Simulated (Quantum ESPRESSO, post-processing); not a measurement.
# 1T-ZrSSe, 1 layer, stepped through biaxial strain, part 7 of 7

What law, if any, do the results for 1T-ZrSSe, 1 layer follow against biaxial strain?

Quantum ESPRESSO 7.5; plane-wave DFT, PBE, GBRV ultrasoft pseudopotentials.

So far. Step 7 (Relaxing the ions, -3 %): The relaxation lowers the energy by 10 meV an atom. Step 9 (Relaxation with pw.x, 3 %): The relaxation lowers the energy by 9 meV an atom.

## 11. Relaxing the ions, 4 %

The input, m8.relax.in:

```
&control
  prefix = 'm8.relax'
  outdir = './out'
  pseudo_dir = './pseudo'
  nstep = 40
  forc_conv_thr = 0.0003
  calculation = 'relax'
  tstress = .true.
/
&system
  ibrav = 0
  nat = 3
  ntyp = 3
  ecutwfc = 50
  ecutrho = 250
  occupations = 'smearing'
  smearing = 'fd'
  degauss = 0.002
/
&electrons
  conv_thr = 1e-09
  mixing_beta = 0.4
  electron_maxstep = 120
  mixing_mode = 'plain'
/
&ions
/
ATOMIC_SPECIES
  Se  78.9710  se_pbe_v1.uspp.F.UPF
  Zr  91.2240  zr_pbe_v1.uspp.F.UPF
  S   32.0600  s_pbe_v1.4.uspp.F.UPF
CELL_PARAMETERS angstrom
  3.88966852768000 0.00000000000000 0.00000000000000
  -1.94483426384000 3.36855175800000 0.00000000000000
  0.00000000000000 0.00000000000000 18.30225778000000
ATOMIC_POSITIONS crystal
  Se  0.666666666700 0.333333333300 0.417251710600
  Zr  0.000000000000 0.000000000000 0.506841822500
  S   0.333333333300 0.666666666700 0.582657100300
K_POINTS automatic
  12 12 1 0 0 0
```

Launch:

```bash
> OMP_NUM_THREADS=1 mpirun -n 4 pw.x -nk 4 -in m8.relax.in > m8.relax.out
```

The log of the run:

```text
[banner, memory and clock lines left out]
Program PWSCF v.7.5 starts
[...]
Message from routine setup:
[...]
number of electrons       =        24.00
     number of Kohn-Sham states=           16
     kinetic-energy cutoff     =      50.0000  Ry
     charge density cutoff     =     250.0000  Ry
[...]
number of k points=    19  Fermi-Dirac smearing, width (Ry)=  0.0020
[...]
Dense  grid:   108049 G-vectors     FFT dimensions: (  40,  40, 180)
[...]
negative rho (up, down):  6.185E-02 0.000E+00
     Starting wfcs are   21 randomized atomic wfcs
[...]
negative rho (up, down):  6.293E-02 0.000E+00
[...]
estimated scf accuracy    <       0.22508659 Ry
[...]
negative rho (up, down):  6.334E-02 0.000E+00
[...]
estimated scf accuracy    <       0.08839327 Ry
[...]
negative rho (up, down):  6.394E-02 0.000E+00
[...]
estimated scf accuracy    <       0.01005990 Ry
[...]
negative rho (up, down):  6.415E-02 0.000E+00
[...]
estimated scf accuracy    <       0.00545101 Ry
[...]
negative rho (up, down):  6.453E-02 0.000E+00
[...]
estimated scf accuracy    <       0.00107166 Ry
[...]
negative rho (up, down):  6.455E-02 0.000E+00
[...]
estimated scf accuracy    <       0.00016472 Ry
[...]
negative rho (up, down):  6.454E-02 0.000E+00
[...]
estimated scf accuracy    <       0.00000770 Ry
[...]
negative rho (up, down):  6.453E-02 0.000E+00
[...]
estimated scf accuracy    <       0.00000734 Ry
[...]
negative rho (up, down):  6.453E-02 0.000E+00
[...]
estimated scf accuracy    <       0.00000009 Ry
[...]
negative rho (up, down):  6.453E-02 0.000E+00
[...]
estimated scf accuracy    <       0.00000003 Ry
[...]
negative rho (up, down):  6.453E-02 0.000E+00
[...]
estimated scf accuracy    <          3.7E-09 Ry
[...]
negative rho (up, down):  6.453E-02 0.000E+00
[...]
the Fermi energy is    -1.6063 ev
!    total energy              =    -167.16563982 Ry
     estimated scf accuracy    <          2.4E-10 Ry
     smearing contrib. (-TS)   =      -0.00000000 Ry
     internal energy E=F+TS    =    -167.16563982 Ry
[...]
one-electron contribution =    -559.01669218 Ry
     hartree contribution      =     279.58634880 Ry
     xc contribution           =     -55.76744809 Ry
     ewald contribution        =     168.03215164 Ry
     convergence has been achieved in  12 iterations
     negative rho (up, down):  6.453E-02 0.000E+00
[...]
Total force =     0.034030     Total SCF correction =     0.000052
[...]
negative rho (up, down):  6.453E-02 0.000E+00
[...]
negative rho (up, down):  6.461E-02 0.000E+00
[...]
negative rho (up, down):  6.461E-02 0.000E+00
[...]
estimated scf accuracy    <       0.00007983 Ry
[...]
negative rho (up, down):  6.461E-02 0.000E+00
[...]
estimated scf accuracy    <       0.00004739 Ry
[...]
negative rho (up, down):  6.461E-02 0.000E+00
[...]
estimated scf accuracy    <       0.00000166 Ry
[...]
negative rho (up, down):  6.461E-02 0.000E+00
[...]
estimated scf accuracy    <       0.00000176 Ry
[...]
negative rho (up, down):  6.461E-02 0.000E+00
[...]
estimated scf accuracy    <       0.00000048 Ry
[...]
negative rho (up, down):  6.461E-02 0.000E+00
[...]
estimated scf accuracy    <       0.00000008 Ry
[...]
negative rho (up, down):  6.462E-02 0.000E+00
[...]
estimated scf accuracy    <          8.1E-09 Ry
[...]
negative rho (up, down):  6.462E-02 0.000E+00
[...]
the Fermi energy is    -1.5968 ev
!    total energy              =    -167.16669694 Ry
     estimated scf accuracy    <          7.4E-10 Ry
     smearing contrib. (-TS)   =      -0.00000000 Ry
     internal energy E=F+TS    =    -167.16669694 Ry
[...]
one-electron contribution =    -560.88629336 Ry
     hartree contribution      =     280.52742442 Ry
     xc contribution           =     -55.77989428 Ry
     ewald contribution        =     168.97206628 Ry
     convergence has been achieved in   8 iterations
     negative rho (up, down):  6.462E-02 0.000E+00
[...]
Total force =     0.028100     Total SCF correction =     0.000060
[...]
negative rho (up, down):  6.462E-02 0.000E+00
[...]
WARNING: bfgs curvature condition failed, Theta= 0.969
[...]
negative rho (up, down):  6.468E-02 0.000E+00
[...]
negative rho (up, down):  6.468E-02 0.000E+00
[...]
estimated scf accuracy    <       0.00009513 Ry
[...]
negative rho (up, down):  6.468E-02 0.000E+00
[...]
estimated scf accuracy    <       0.00005395 Ry
[...]
negative rho (up, down):  6.468E-02 0.000E+00
[...]
estimated scf accuracy    <       0.00000187 Ry
[...]
negative rho (up, down):  6.469E-02 0.000E+00
[...]
estimated scf accuracy    <       0.00000161 Ry
[...]
negative rho (up, down):  6.469E-02 0.000E+00
[...]
estimated scf accuracy    <       0.00000018 Ry
[...]
negative rho (up, down):  6.469E-02 0.000E+00
[...]
estimated scf accuracy    <       0.00000012 Ry
[...]
negative rho (up, down):  6.469E-02 0.000E+00
[...]
estimated scf accuracy    <          9.2E-09 Ry
[...]
negative rho (up, down):  6.469E-02 0.000E+00
[...]
estimated scf accuracy    <          7.9E-10 Ry
[...]
negative rho (up, down):  6.469E-02 0.000E+00
[...]
the Fermi energy is    -1.5823 ev
!    total energy              =    -167.16762938 Ry
     estimated scf accuracy    <          2.3E-11 Ry
     smearing contrib. (-TS)   =      -0.00000000 Ry
     internal energy E=F+TS    =    -167.16762938 Ry
[...]
one-electron contribution =    -562.95249776 Ry
     hartree contribution      =     281.56730361 Ry
     xc contribution           =     -55.79375524 Ry
     ewald contribution        =     170.01132002 Ry
     convergence has been achieved in   9 iterations
     negative rho (up, down):  6.469E-02 0.000E+00
[...]
Total force =     0.021472     Total SCF correction =     0.000012
[...]
negative rho (up, down):  6.469E-02 0.000E+00
[...]
negative rho (up, down):  6.476E-02 0.000E+00
[...]
negative rho (up, down):  6.476E-02 0.000E+00
[...]
estimated scf accuracy    <       0.00021633 Ry
[...]
negative rho (up, down):  6.476E-02 0.000E+00
[...]
estimated scf accuracy    <       0.00011394 Ry
[...]
negative rho (up, down):  6.477E-02 0.000E+00
[...]
estimated scf accuracy    <       0.00000422 Ry
[...]
negative rho (up, down):  6.477E-02 0.000E+00
[...]
estimated scf accuracy    <       0.00000389 Ry
[...]
negative rho (up, down):  6.477E-02 0.000E+00
[...]
estimated scf accuracy    <       0.00000071 Ry
[...]
negative rho (up, down):  6.477E-02 0.000E+00
[...]
estimated scf accuracy    <       0.00000028 Ry
[...]
negative rho (up, down):  6.477E-02 0.000E+00
[...]
estimated scf accuracy    <       0.00000001 Ry
[...]
negative rho (up, down):  6.477E-02 0.000E+00
[...]
estimated scf accuracy    <          1.2E-09 Ry
[...]
negative rho (up, down):  6.477E-02 0.000E+00
[...]
the Fermi energy is    -1.5767 ev
!    total energy              =    -167.16856011 Ry
     estimated scf accuracy    <          7.6E-11 Ry
     smearing contrib. (-TS)   =      -0.00000000 Ry
     internal energy E=F+TS    =    -167.16856011 Ry
[...]
one-electron contribution =    -566.06336053 Ry
     hartree contribution      =     283.13362018 Ry
     xc contribution           =     -55.81483391 Ry
     ewald contribution        =     171.57601414 Ry
     convergence has been achieved in   9 iterations
     negative rho (up, down):  6.477E-02 0.000E+00
[...]
Total force =     0.011362     Total SCF correction =     0.000025
[...]
negative rho (up, down):  6.477E-02 0.000E+00
[...]
negative rho (up, down):  6.483E-02 0.000E+00
[...]
negative rho (up, down):  6.482E-02 0.000E+00
[...]
estimated scf accuracy    <       0.00027383 Ry
[...]
negative rho (up, down):  6.483E-02 0.000E+00
[...]
estimated scf accuracy    <       0.00013549 Ry
[...]
negative rho (up, down):  6.483E-02 0.000E+00
[...]
estimated scf accuracy    <       0.00000547 Ry
[...]
negative rho (up, down):  6.484E-02 0.000E+00
[...]
estimated scf accuracy    <       0.00000556 Ry
[...]
negative rho (up, down):  6.484E-02 0.000E+00
[...]
estimated scf accuracy    <       0.00000137 Ry
[...]
negative rho (up, down):  6.484E-02 0.000E+00
[...]
estimated scf accuracy    <       0.00000037 Ry
[...]
negative rho (up, down):  6.484E-02 0.000E+00
[...]
estimated scf accuracy    <          7.2E-09 Ry
[...]
negative rho (up, down):  6.484E-02 0.000E+00
[...]
estimated scf accuracy    <          2.6E-09 Ry
[...]
negative rho (up, down):  6.484E-02 0.000E+00
[...]
estimated scf accuracy    <          1.2E-10 Ry
[...]
negative rho (up, down):  6.484E-02 0.000E+00
[...]
the Fermi energy is    -1.5749 ev
!    total energy              =    -167.16891659 Ry
     estimated scf accuracy    <          6.7E-12 Ry
     smearing contrib. (-TS)   =      -0.00000000 Ry
     internal energy E=F+TS    =    -167.16891659 Ry
[...]
one-electron contribution =    -569.55460589 Ry
     hartree contribution      =     284.89216131 Ry
     xc contribution           =     -55.83879092 Ry
     ewald contribution        =     173.33231891 Ry
     convergence has been achieved in  10 iterations
     negative rho (up, down):  6.484E-02 0.000E+00
[...]
Total force =     0.000360     Total SCF correction =     0.000006
[...]
negative rho (up, down):  6.484E-02 0.000E+00
[...]
negative rho (up, down):  6.484E-02 0.000E+00
[...]
negative rho (up, down):  6.484E-02 0.000E+00
[...]
estimated scf accuracy    <       0.00000012 Ry
[...]
negative rho (up, down):  6.484E-02 0.000E+00
[...]
estimated scf accuracy    <       0.00000009 Ry
[...]
negative rho (up, down):  6.484E-02 0.000E+00
[...]
estimated scf accuracy    <          5.4E-09 Ry
[...]
negative rho (up, down):  6.484E-02 0.000E+00
[...]
estimated scf accuracy    <          1.2E-09 Ry
[...]
negative rho (up, down):  6.484E-02 0.000E+00
[...]
estimated scf accuracy    <          2.6E-10 Ry
[...]
negative rho (up, down):  6.484E-02 0.000E+00
[...]
estimated scf accuracy    <          1.7E-11 Ry
[...]
negative rho (up, down):  6.484E-02 0.000E+00
[...]
the Fermi energy is    -1.5762 ev
!    total energy              =    -167.16891677 Ry
     estimated scf accuracy    <          5.9E-13 Ry
     smearing contrib. (-TS)   =      -0.00000000 Ry
     internal energy E=F+TS    =    -167.16891677 Ry
[...]
one-electron contribution =    -569.49758118 Ry
     hartree contribution      =     284.86335849 Ry
     xc contribution           =     -55.83839877 Ry
     ewald contribution        =     173.30370469 Ry
     convergence has been achieved in   7 iterations
     negative rho (up, down):  6.484E-02 0.000E+00
[...]
Total force =     0.000192     Total SCF correction =     0.000001
[...]
negative rho (up, down):  6.484E-02 0.000E+00
[...]
```

Run time: 2.6 min. Hardware: 4 MPI ranks of Arm Neoverse V1, shared host; peak memory 0.77 GiB; 10 min of CPU time.

The steps of the relaxation:

```csv
step,energy less that of the first step (eV),largest force (eV/Å)
1,0.0000,0.6445
2,-0.0144,0.5295
3,-0.0271,0.4024
4,-0.0397,0.2105
5,-0.0446,0.0066
6,-0.0446,0.0040
```

The atoms that moved most (Å):

```csv
atom,dx,dy,dz,length
S3,0.000,0.000,-0.074,0.074
Se1,0.000,0.000,0.069,0.069
```

Final coordinates:

```cif
data_structure
_symmetry_space_group_name_H-M 'P 1'
_symmetry_Int_Tables_number 1
_cell_length_a 3.8897
_cell_length_b 3.8897
_cell_length_c 18.3023
_cell_angle_alpha 90.000
_cell_angle_beta 90.000
_cell_angle_gamma 120.000
_cell_volume 239.81
loop_
_atom_site_label
_atom_site_type_symbol
_atom_site_fract_x
_atom_site_fract_y
_atom_site_fract_z
_atom_site_occupancy
Se1 Se 0.66667 0.33333 0.42101 1
Zr2 Zr 0.00000 0.00000 0.50711 1
S3 S 0.33333 0.66667 0.57863 1
```

The relaxation lowers the energy by 15 meV an atom.

Numbers from this step:

```
free energy  : -2274.4490 eV
Fermi energy : -1.576 eV
```

## 12. Self-consistent run, 4 %

The input, m8.scf.in:

```
&control
  prefix = 'm8.scf'
  outdir = './out'
  pseudo_dir = './pseudo'
  calculation = 'scf'
  tprnfor = .true.
  tefield = .true.
  dipfield = .true.
/
&system
  ibrav = 0
  nat = 3
  ntyp = 3
  ecutwfc = 40
  ecutrho = 200
  occupations = 'smearing'
  smearing = 'fd'
  degauss = 0.002
  edir = 3
  emaxpos = 0.97
  eopreg = 0.04
  eamp = 0.0
  nbnd = 16
/
&electrons
  conv_thr = 1e-09
  mixing_beta = 0.4
  electron_maxstep = 120
  mixing_mode = 'plain'
/
ATOMIC_SPECIES
  Se  78.9710  se_pbe_v1.uspp.F.UPF
  Zr  91.2240  zr_pbe_v1.uspp.F.UPF
  S   32.0600  s_pbe_v1.4.uspp.F.UPF
CELL_PARAMETERS angstrom
  3.88966852768000 0.00000000000000 0.00000000000000
  -1.94483426384000 3.36855175800000 0.00000000000000
  0.00000000000000 0.00000000000000 18.30225778000000
ATOMIC_POSITIONS crystal
  Se  0.666666666700 0.333333333300 0.421012020700
  Zr  0.000000000000 0.000000000000 0.507111549600
  S   0.333333333300 0.666666666700 0.578627063100
K_POINTS automatic
  12 12 1 0 0 0
```

Launch:

```bash
> OMP_NUM_THREADS=1 mpirun -n 4 pw.x -nk 4 -in m8.scf.in > m8.scf.out
```

The log of the run:

```text
[banner, memory and clock lines left out]
Program PWSCF v.7.5 starts
[...]
number of electrons       =        24.00
     number of Kohn-Sham states=           16
     kinetic-energy cutoff     =      40.0000  Ry
     charge density cutoff     =     200.0000  Ry
[...]
number of k points=    74  Fermi-Dirac smearing, width (Ry)=  0.0020
[...]
Dense  grid:    77459 G-vectors     FFT dimensions: (  36,  36, 160)
[...]
negative rho (up, down):  6.004E-02 0.000E+00
[...]
Starting wfcs are   21 randomized atomic wfcs
[...]
negative rho (up, down):  6.093E-02 0.000E+00
[...]
estimated scf accuracy    <       0.21299659 Ry
[...]
negative rho (up, down):  6.140E-02 0.000E+00
[...]
estimated scf accuracy    <       0.06030215 Ry
[...]
negative rho (up, down):  6.182E-02 0.000E+00
[...]
estimated scf accuracy    <       0.01657582 Ry
[...]
negative rho (up, down):  6.204E-02 0.000E+00
[...]
estimated scf accuracy    <       0.01388086 Ry
[...]
negative rho (up, down):  6.245E-02 0.000E+00
[...]
estimated scf accuracy    <       0.00102306 Ry
[...]
negative rho (up, down):  6.246E-02 0.000E+00
[...]
estimated scf accuracy    <       0.00030562 Ry
[...]
negative rho (up, down):  6.246E-02 0.000E+00
[...]
estimated scf accuracy    <       0.00001788 Ry
[...]
negative rho (up, down):  6.245E-02 0.000E+00
[...]
estimated scf accuracy    <       0.00000817 Ry
[...]
negative rho (up, down):  6.245E-02 0.000E+00
[...]
estimated scf accuracy    <       0.00000134 Ry
[...]
negative rho (up, down):  6.245E-02 0.000E+00
[...]
estimated scf accuracy    <       0.00000001 Ry
[...]
negative rho (up, down):  6.245E-02 0.000E+00
[...]
estimated scf accuracy    <       0.00000002 Ry
[...]
negative rho (up, down):  6.245E-02 0.000E+00
[...]
Total length         33.2028 bohr
[...]
estimated scf accuracy    <       0.00000001 Ry
[...]
negative rho (up, down):  6.245E-02 0.000E+00
[...]
Computed dipole along edir(3) :
        Dipole                0.0188 Ry au,          0.0477 Debye
        Dipole field          0.0001 Ry au,
        Potential amp.       -0.0097 Ry
        Total length         33.2028 bohr
[...]
the Fermi energy is    -1.5768 ev
!    total energy              =    -167.16881041 Ry
     estimated scf accuracy    <          1.1E-10 Ry
     smearing contrib. (-TS)   =      -0.00000000 Ry
     internal energy E=F+TS    =    -167.16881041 Ry
[...]
one-electron contribution =    -569.49882687 Ry
     hartree contribution      =     284.86487885 Ry
     xc contribution           =     -55.83856984 Ry
     ewald contribution        =     173.30370473 Ry
     electric field correction =       0.00000273 Ry
     convergence has been achieved in  13 iterations
     negative rho (up, down):  6.245E-02 0.000E+00
[...]
Total force =     0.000346     Total SCF correction =     0.000041
[...]
```

The job ended after 69 s (4 MPI ranks; peak memory 0.61 GiB).

Read from the output:

- free energy: -2274.4475 eV
- Fermi energy: -1.577 eV
- dipole along the normal: 0.009931 e·Å
- valence top, on the run's zero: -2.116 eV
- conduction bottom, on the run's zero: -0.9576 eV
- gap by band count: 1.159 eV

## 13. The series side by side

The series in one table, energies over the lowest:

| biaxial strain | energy (eV) | gap along the path (eV) | upper vacuum level over the valence top of the mesh (eV) | lower vacuum level over that top (eV) |
| --- | --- | --- | --- | --- |
| -4 % | 0.1102 | 0.1857 | 5.501 | 5.466 |
| -3 % | 0.0607 | 0.335 | 5.598 | 5.581 |
| -2 % | 0.0264 | 0.4764 | 5.687 | 5.69 |
| -1 % | 0.0065 | 0.6088 | 5.768 | 5.792 |
| 0 % | 0.0000 | 0.7331 | 5.841 | 5.888 |
| 1 % | 0.0061 | 0.8504 | 5.907 | 5.975 |
| 2 % | 0.0241 | 0.9602 | 5.966 | 6.058 |
| 3 % | 0.0532 | 1.063 | 6.019 | 6.133 |
| 4 % | 0.0926 | 1.159 | 6.065 | 6.202 |

## 14. By hand

A parabola through the energies within ±2 % has E = 63.22 eV × ε² -0.050 eV × ε; for the curvature, over A = 12.114 Å² this is 63.22 × 1/12.114 × 16.02 = 84 N/m.

## 15. What came out

| Quantity | Value |
| --- | --- |
| C11 + C12 | 84 N/m |
| gap along the path, at -4 % and at 4 % | 0.19, 1.16 eV |
| upper vacuum level over the valence top of the mesh, at -4 % and at 4 % | 5.50, 6.07 eV |
| lower vacuum level over that top, at -4 % and at 4 % | 5.47, 6.20 eV |

**Reading.** The series holds 9 members; C11 + C12: 84 N/m (PBE, GBRV ultrasoft). The energy is lowest near zero strain. From -4 % to 4 % the gap along the path rises from 0.19 to 1.16 eV. From -4 % to 4 % the upper vacuum level over the valence top of the mesh rises from 5.50 to 6.07 eV. From -4 % to 4 % the lower vacuum level over that top rises from 5.47 to 6.20 eV. Semilocal gaps are too small; the 1×1 cell can't ripple over many cells under compression as a free sheet would. No spin-orbit coupling.

[Logs are printed without paths, hosts, clocks, repeated set-up lines and the standing remarks that a program may print on its own settings, such as how far it seeks lower states.]

[Hosts, paths, dates, database ids (printed as entryN), source tags and the programs' standing remarks are cut or masked in the printed files.]

[Maps of the electrostatic potential energy from the unnamed code leave out the sawtooth potential of an applied field or a dipole correction, so their vacuum need not be flat; planar profiles and work functions include it.]
